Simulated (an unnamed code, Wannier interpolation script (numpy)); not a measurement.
# Spin Hall response of 1T PtTe2 monolayer, part 2 of 2

Wanted: a Wannier model of 1T PtTe2 monolayer with spin–orbit coupling and its spin Hall conductivity.

unnamed code; PBE, plane waves, spinors with spin–orbit coupling; Wannier interpolation.

So far. Step 4 (SCF on spinors): The run, held to time reversal, converged; its Fermi energy lies at 1.79 eV on this program's zero. Step 5 (Topological invariants): The Z₂ index is 0: no edge states are protected by time reversal.

## 7. Interpolation on dense meshes

Level of this step: Wannier interpolation of PBE plane-wave DFT on spinors with spin-orbit coupling, norm-conserving fully relativistic potentials; rigid bands, intrinsic parts (Wannier interpolation script (numpy)).

The spin Berry curvature peaks sharply where spin–orbit coupling splits states near the Fermi energy, so the sum is repeated on finer meshes, and a temperature smooths the occupation step.

A script picks the subspace from the projections, lowers the spread by a short descent, and takes spin and orbital operators from the orthonormalised projections. Pairs of states closer than 0.02 eV are damped in the spin and orbital sums (the key broadening serves the optics alone). Meshes are rounded to multiples of the Wannier mesh, and the results are averaged over the point group, which imposes its zeros and equalities. The tops of the windows are set anew from the energies on the Wannier mesh. The cell holds 16.2 Å along the normal, vacuum included. Logs give S/cm of that cell; tables and results give the sheet's conductance, and components with a current or field along the normal have no meaning.

Input file berry.in:

```
seed = w
model = projections
fermi_energy = 1.74497
temperature = 100
threads = 4
meshes = 48 48 1  100 100 1  152 152 1
reduce_mesh = true
outer_window = -11.76 11.06
frozen_window = -11.76 4.23
subspace_iterations = 15
spread_steps = 150
start = atomic
broadening = 0.05
bands_file = bands.tsv
path = 0 0 0  0.5 0 -0  0.33333333 0.33333333 -0  0 0 0
check_window = 1.69
```

Launch:

```sh
$ python berry.py berry.in
```

Numbers of over 12 decimals in the logs are rounded to 6 here.

What it wrote:

```text
Wannier interpolation of Berry-phase quantities

 bands 80, functions 28, k-points 16 (4 4 1), neighbours 8
 states in the outer window: 48 to 50; frozen: 26 to 26
 subspace: Omega_I = 39.3095 A^2 after 15 iterations; least singular value of the projections 4.26e-01; spread descent 59 steps; share on the trial orbitals 0.9877
 total spread 47.7863 A^2
   n      centre (A)                     spread (A^2)
   1    0.0000    0.0000    8.0800     3.0810
   2    0.0000    0.0000    8.0800     3.0810
   3    0.0000    0.0000    8.0800     1.0865
   4    0.0000    0.0000    8.0800     1.0865
   5    0.0000    0.0000    8.0800     1.0968
   6    0.0000    0.0000    8.0800     1.0968
[...]
sums are averaged over 24 operations of the point group (12 with time reversal)

 bands on the path within 1.69 eV of the Fermi level: miss against the run's own, r.m.s. 65.1 meV, largest 203 meV (572 levels)
 model ready after 1 s

 anomalous Hall conductivity at the Fermi level (S/cm)
   mesh            T = 0: yz          zx          xy    |  T: yz          zx          xy       seconds   points summed
   48   48    1          0.0         0.0         0.0  |         0.0         0.0         0.0       1.0      2304
  100  100    1          0.0         0.0         0.0  |         0.0         0.0         0.0       0.5      1040
  152  152    1          0.0         0.0         0.0  |         0.0         0.0         0.0       0.9      2240
 mesh 48 48 1: spin Hall z:xy x:yz y:zx     -24.5      -7.7      -5.3; orbital    -294.4    -104.1     -78.1; Nernst   0.000   0.000   0.000
 mesh 100 100 1: spin Hall z:xy x:yz y:zx     -22.9      -7.7      -5.1; orbital    -284.0    -104.2     -76.7; Nernst   0.000   0.000   0.000
 mesh 152 152 1: spin Hall z:xy x:yz y:zx     -22.9      -7.7      -5.1; orbital    -284.0    -104.2     -76.7; Nernst   0.000   0.000   0.000
 largest part removed by the averaging on the shifted mesh 48 48 1 (noise of model and mesh): ahc 0, shc 1, ohc 103

 at the Fermi level, T = 100 K: states below 22.000, density of states 0.000 /eV a cell
[...]
plasma energies xx yy zz (eV):    0.000    0.000    0.000
[...]
spin Hall conductivity ((hbar/e) S/cm); rows current, columns field
   x        -1.5        0.0        0.0
             0.0        1.5       -7.7
             0.0        5.1        0.0
   y         0.0        1.5        7.7
             1.5        0.0        0.0
            -5.1        0.0        0.0
   z         0.0      -22.9        0.0
            22.9        0.0        0.0
             0.0        0.0        0.0
 orbital (atom-centred) Hall conductivity ((hbar/e) S/cm); rows current, columns field
   x        37.0        0.0        0.0
             0.0      -37.0     -104.2
             0.0       76.7        0.0
   y         0.0      -37.0      104.2
           -37.0        0.0        0.0
           -76.7        0.0        0.0
   z         0.0     -284.0        0.0
           284.0        0.0        0.0
             0.0        0.0        0.0
[...]
done after 4 s
```

It took 4.2 s on 4 threads of Arm Neoverse V1, shared host; peak memory 0.13 GiB; 11 s of CPU time.

The model misses the run's bands near the Fermi energy by more than 50 meV r.m.s. or 400 meV, so its sums are not taken as properties.

Numbers from this step:

- least singular value of the projections: 0.4263
- miss along the path near the Fermi energy, r.m.s.: 0.06508 eV
- miss along the path near the Fermi energy, largest: 0.2028 eV

## 8. A variant

This run tests a mistake that is easy to make.

Input file berry.in:

```
seed = w
model = projections
fermi_energy = 1.74497
temperature = 100
threads = 4
meshes = 48 48 1  100 100 1
reduce_mesh = true
outer_window = -11.76 11.06
subspace_iterations = 15
spread_steps = 150
start = atomic
broadening = 0.05
use_projections = 2
frozen_window = 1.64 1.84
bands_file = bands.tsv
path = 0 0 0  0.5 0 -0  0.33333333 0.33333333 -0  0 0 0
check_window = 1.69
```

Launch:

```sh
$ python berry.py berry.in
```

What it wrote:

```text
Wannier interpolation of Berry-phase quantities

 bands 80, functions 10, k-points 16 (4 4 1), neighbours 8
 states in the outer window: 48 to 50; frozen: 0 to 0
 subspace: Omega_I = 9.0131 A^2 after 15 iterations; least singular value of the projections 9.63e-01; spread descent 7 steps; share on the trial orbitals 0.9857
 total spread 9.0276 A^2
   n      centre (A)                     spread (A^2)
   1    0.0000    0.0000    8.0800     0.9124
   2    0.0000    0.0000    8.0800     0.9124
   3    0.0000    0.0000    8.0800     0.9068
   4    0.0000    0.0000    8.0800     0.9068
   5    0.0000    0.0000    8.0800     0.9068
   6    0.0000    0.0000    8.0800     0.9068
[...]
sums are averaged over 24 operations of the point group (12 with time reversal)

 bands on the path within 1.69 eV of the Fermi level: miss against the run's own, r.m.s. 3499.5 meV, largest 5026 meV (288 levels)
 model ready after 1 s

 anomalous Hall conductivity at the Fermi level (S/cm)
   mesh            T = 0: yz          zx          xy    |  T: yz          zx          xy       seconds   points summed
   48   48    1          0.0         0.0         0.0  |         0.0         0.0         0.0       0.2      2304
  100  100    1          0.0         0.0         0.0  |         0.0         0.0         0.0       0.1      1040
 mesh 48 48 1: spin Hall z:xy x:yz y:zx       0.0       0.0       0.0; orbital       0.0       0.0       0.0; Nernst   0.000   0.000   0.000
 mesh 100 100 1: spin Hall z:xy x:yz y:zx       0.0       0.0       0.0; orbital       0.0       0.0       0.0; Nernst   0.000   0.000   0.000
 largest part removed by the averaging on the shifted mesh 48 48 1 (noise of model and mesh): ahc 0, shc 0, ohc 0

 at the Fermi level, T = 100 K: states below 10.000, density of states 0.000 /eV a cell
[...]
plasma energies xx yy zz (eV):    0.000    0.000    0.000
[...]
spin Hall conductivity ((hbar/e) S/cm); rows current, columns field
   x         0.0        0.0        0.0
             0.0        0.0        0.0
             0.0        0.0        0.0
   y         0.0        0.0        0.0
             0.0        0.0        0.0
             0.0        0.0        0.0
   z         0.0        0.0        0.0
             0.0        0.0        0.0
             0.0        0.0        0.0
 orbital (atom-centred) Hall conductivity ((hbar/e) S/cm); rows current, columns field
   x         0.0        0.0        0.0
             0.0        0.0        0.0
             0.0        0.0        0.0
   y         0.0        0.0        0.0
             0.0        0.0        0.0
             0.0        0.0        0.0
   z         0.0        0.0        0.0
             0.0        0.0        0.0
             0.0        0.0        0.0
[...]
done after 1 s
```

Wall time 1.3 s (4 threads); peak memory 0.13 GiB; 1.9 s of CPU time.

The run finished. A setting was moved off its sound value on purpose, so it serves as a test and not as the result.

The fault put into the input: d and f orbitals alone for bands with s and p character (use_projections = "2" and frozen_window = "1.64 1.84").

The two runs compared:

| quantity | this run | first run | difference |
| --- | --- | --- | --- |
| miss along the path near the Fermi energy, r.m.s. (eV) | 3.4995 | 0.065079 | 3.43 |
| miss along the path near the Fermi energy, largest (eV) | 5.0263 | 0.20282 | 4.82 |
| total spread (Å²) | 9.0276 | 47.786 | -38.8 |
| spin Hall conductivity ((hbar/e) e²/h) | 0 | -0.096 | 0.096 |

One result that differs is the miss along the path near the Fermi energy, r.m.s., 3.50 eV against 0.0651 eV.

States near the Fermi energy mix d with s and p character, which a model of d functions alone can't follow. The s and p orbitals have to be projected too.

## 9. Another try

This run tests a mistake that is easy to make.

Input file input.yaml:

```yaml
crystal:
  lattice:
    - [4.0237538138, 0.0, 0.0]
    - [-2.0118769069, 3.4846730213, 0.0]
    - [0.0, 0.0, 16.16]
  atoms:
    - { symbol: Pt, position: [0.0, 0.0, 0.5] }
    - { symbol: Te, position: [0.3333333333, 0.6666666667, 0.585971427] }
    - { symbol: Te, position: [0.6666666667, 0.3333333333, 0.414028573] }
kpoints:
  mp_grid: { grid: [6, 6, 1] }
scf:
  occupations: { method: fermi_dirac, width: 0.05 }
  n_extra_bands: 8
  max_iter: 120
  lower_state_search: "off"
hamiltonian:
  xc: pbe
  pseudopotentials: { kind: nc_fr }
magnetization:
  noncollinear: true
  spin_orbit: true
basis:
  ecutwfc: 910.0
checkpoint:
  read: ck
  post_process_only: true
output:
  wannier:
    kmesh: [4, 4, 1]
    projections:
      - { species: Pt, l: s, shell: 6 }
      - { species: Pt, l: d, shell: 5 }
      - { species: Te, l: s, shell: 5 }
      - { species: Te, l: p, shell: 5 }
    seedname: w
    disentanglement:
      window: [-11.76, 11.74]
      frozen_window: [-11.76, 10.74]
      conv_tol: 1.0e-07
      mix: 1.0
    minimise: true
    stability_check: false
    conv_tol: 1.0e-05
    max_iter: 1500
    write_tb: true
```

Launch:

```sh
$ dft run input.yaml --threads 4 --pin off --max-ram 10240MiB --backend cpu --events-out ev --progress --plain --runs-dir out
```

What it wrote:

```text
Warning: basis.ecutwfc = 910 eV is below the records' recommended 1142.878222 eV, and the density's cutoff is lower with it unless basis.ecutrho_ratio is high enough to keep the records' density cutoff: compare with a run at a higher cutoff
scf.n_extra_bands = 8 over 50 filled bands (N_el = 50.0): the run solves 58 bands
Engine: dft, aarch64-unknown-linux-gnu
Pseudopotentials: kind: nc_fr
Pseudopotential: Pt, nc_fr, valence charge 18, recommended cutoff 1142.878222 eV (normal), Pt.nc_fr.paw (PseudoDojo's, or run here from an input of PseudoDojo's: the run reads no file of this project's for it)
Pseudopotential: Te, nc_fr, valence charge 16, recommended cutoff 1088.45545 eV (normal), Te.nc_fr.paw (PseudoDojo's, or run here from an input of PseudoDojo's: the run reads no file of this project's for it)
Functional definition: PBE
  parameter kappa = 0.804
  parameter beta = 0.066725
  exchange = pbe_x(kappa = kappa, mu = beta*pi^2/3)
  correlation = pbe_c(beta = beta)
non-collinear run that drives no moment, with spin-orbit: no starting moment large enough to seed its density (crystal.atoms[].spin), no starting occupations that ask for one, no magnetisation constraint and no magnetic field, so the semilocal B_xc is pinned to zero
Crystal: 3 atoms, lattice volume = 226.587 Å³
Basis set: ecut = 910 eV, 14107 PW (Γ)
Bands: 58, of which v1, the nominal top of the filled ones, is band 50 counted from 1 (49 counted from 0)
Symmetry: 12 space group operations + 12 with time reversal
Magnetic group: BNS 164.86 (UNI 1316), of the structure as read, at distance tolerance 6.1e-5 Å
k-points: 7 of 36
Projection manifold: j_resolved (fully-relativistic pseudo-atomic orbitals)
Non-local potential: Pt, projectors of the file, l = 0: 2, l = 1: 4, l = 2: 4, l = 3: 4
Non-local potential: Te, projectors of the file, l = 0: 2, l = 1: 4, l = 2: 4, l = 3: 4
Initial density: read from a saved state, or passed on in memory by an earlier SCF of this step, an earlier step, the calling program or the single point that the run made first
Stability of the state it starts from, as read at its close in the noncollinear treatment: not read negative (Ritz values of 1 − χ₀K, real part plus size of imaginary part, from 0.93 to 1.0, by its mixing steps under the symmetry group of the SCF that read it)
Initial wavefunctions: pseudopotential atomic-orbital guess
Functional: x = pbe(κ = 0.804, μ = 0.219515), c = pbe(β = 0.066725)
NSCF: frozen V_eff on 7 k-points
SCF 1: post-processed at a frozen density
NSCF: frozen V_eff on 7 k-points
WARN: eigensolver did not converge (k=0): 3 band(s) unlocked after 20 sweeps at ethr=4.59e-12 eV (storage-precision floor; scheduled 1.00e-12 eV) (lowest unlocked band 55, counted from 0; max residual 2.54e-4 eV among the unlocked bands, 2.54e-4 eV over every band; other slots of this pass that fall short are told together in one closing line; warning suppressed until the next SCF loop or pass starts)
WARN: eigensolver did not converge in 7 slots of this pass, the one above among them; of largest residual over every band (k=3): 2 band(s) unlocked (lowest unlocked band 56, counted from 0; max residual 1.49e-3 eV among the unlocked bands, 1.49e-3 eV over every band); of lowest unlocked band (k=0): band 55
the Wannier pass solved 7 of the 16 points of its mesh, and has the states at the others by symmetry: states obtained by the crystal's operations at points that were solved too leave a residual of 4.90e-13 eV (read by the count's bands and the next), within 1.11e-5 eV
NSCF: frozen V_eff on 7 k-points
the Wannier pass solved 7 of the 16 points of its mesh, and has the states at the others by symmetry: states obtained by the crystal's operations at points that were solved too leave a residual of 2.09e-12 eV (read by the count's bands and the next), within 1.11e-5 eV
NSCF: frozen V_eff on 7 k-points
the Wannier pass solved 7 of the 16 points of its mesh, and has the states at the others by symmetry: states obtained by the crystal's operations at points that were solved too leave a residual of 3.09e-13 eV (read by the count's bands and the next), within 1.11e-5 eV
post-processed at a frozen density (a non-self-consistent diagonalisation pass)
Frozen density: held to its close (this run's Kohn–Sham map moves it by 1.006 times the closing residual that it is held to, a close tighter than 2.5e-8 e/Å³ being held as that figure; up to 4 times is held)
Magnetization: |M| = 0.0000 μB,  M = (+0.0000, +0.0000, +0.0000) μB
Absolute magnetization: 0.0000 μB (∫|m|)
  site 0: m = (+0.0000, +0.0000, +0.0000) μB, |m| = 0.0000 μB  (R = 1.12 Å)
  site 1: m = (+0.0000, +0.0000, +0.0000) μB, |m| = 0.0000 μB  (R = 1.12 Å)
  site 2: m = (+0.0000, +0.0000, +0.0000) μB, |m| = 0.0000 μB  (R = 1.12 Å)
Free energy (F): -9260.349639 eV
Harris-Foulkes:  -9260.349639 eV  (|F-HF|=8.20e-9)
Internal energy: -9260.349302 eV  (E = F + TS)
E sigma→0 (E₀):  -9260.349471 eV
Entropy (-TS):   -0.000337 eV (-0.112 meV/atom)
Fermi energy:    1.792771 eV
--- Per-component energies (eV) ---
  E_band       = -1302.641585
  E_kinetic    = 4115.641674
  E_local      = -30149.699165  (includes V_loc(G=0)·N_el)
  E_nonlocal   = -1392.010516
  E_hartree    = 13703.161884
  E_xc         = -1984.021515
  E_vxc        = -1282.908027  (∫ρ·V_xc dr)
  E_ewald      = 6446.578336
  E_smearing   = -0.000337  (= −TS)
  E_closure    = 0.000000  (closes the sum)
  Σ components = -9260.349639   (vs F -9260.349639, Δ=0.00e0)
--- Band table (eV; the first three rows and the last of 7) ---
  k-point 0: bands = [... 46 lower, 1.0674, 1.0674, 1.5527, 1.5527, 3.3605, 3.3605, 3.6088, 3.6088, ... 4 higher]
  k-point 1: bands = [... 46 lower, 0.8232, 0.8232, 1.1584, 1.1584, 2.1665, 2.1665, 3.2008, 3.2008, ... 4 higher]
  k-point 2: bands = [... 46 lower, -0.2780, -0.2780, 0.4389, 0.4389, 2.3569, 2.3569, 3.1721, 3.1721, ... 4 higher]
  k-point 6: bands = [... 46 lower, -0.4390, -0.4390, -0.3672, -0.3672, 2.2051, 2.2051, 2.2949, 2.2949, ... 4 higher]
WARN: one of the run's output files is refused, and neither it nor the files that depend on it are written in full: <dir> frozen window holds 46 > num_wann = 28 bands at ik = 0 (ik counts from 0, the k-points of the .win, .mmn and .eig files from 1)
Error: <dir> frozen window holds 46 > num_wann = 28 bands at ik = 0 (ik counts from 0, the k-points of the .win, .mmn and .eig files from 1)
```

Wall time 2.7 min (4 threads); peak memory 2.9 GiB.

The run ended with an error.

The program's message: “Error: <dir> frozen window holds 46 > num_wann = 28 bands at ik = 0 (ik counts from 0, the k-points of the .win, .mmn and .eig files from 1)”

The fault put into the input: frozen window far too high.

Every frozen state needs a function of its own; a window this high holds far more states than there are functions. It has to end a few eV above the Fermi energy.

## 10. Summary of results

* Hall conductivities: none obtained

What this shows: No Hall value is taken from this chain: the model missed its limits, as told above.

[Logs and program files are shortened in this print: banners, set-up blocks, solver, clock and traceback lines can be left out without a mark of their own.]

[Logs are printed without paths, hosts, clocks, repeated set-up lines and the standing remarks that a program may print on its own settings, such as how far it seeks lower states.]

[Hosts, paths, dates, database ids (printed as entryN), source tags and the programs' standing remarks are cut or masked in the printed files.]

[Where a cell is said to come from a database of computed structures, the database is the Materials Project.]

[Lattice constants of own cells that a recipe calls measured were typed without a cited source.]
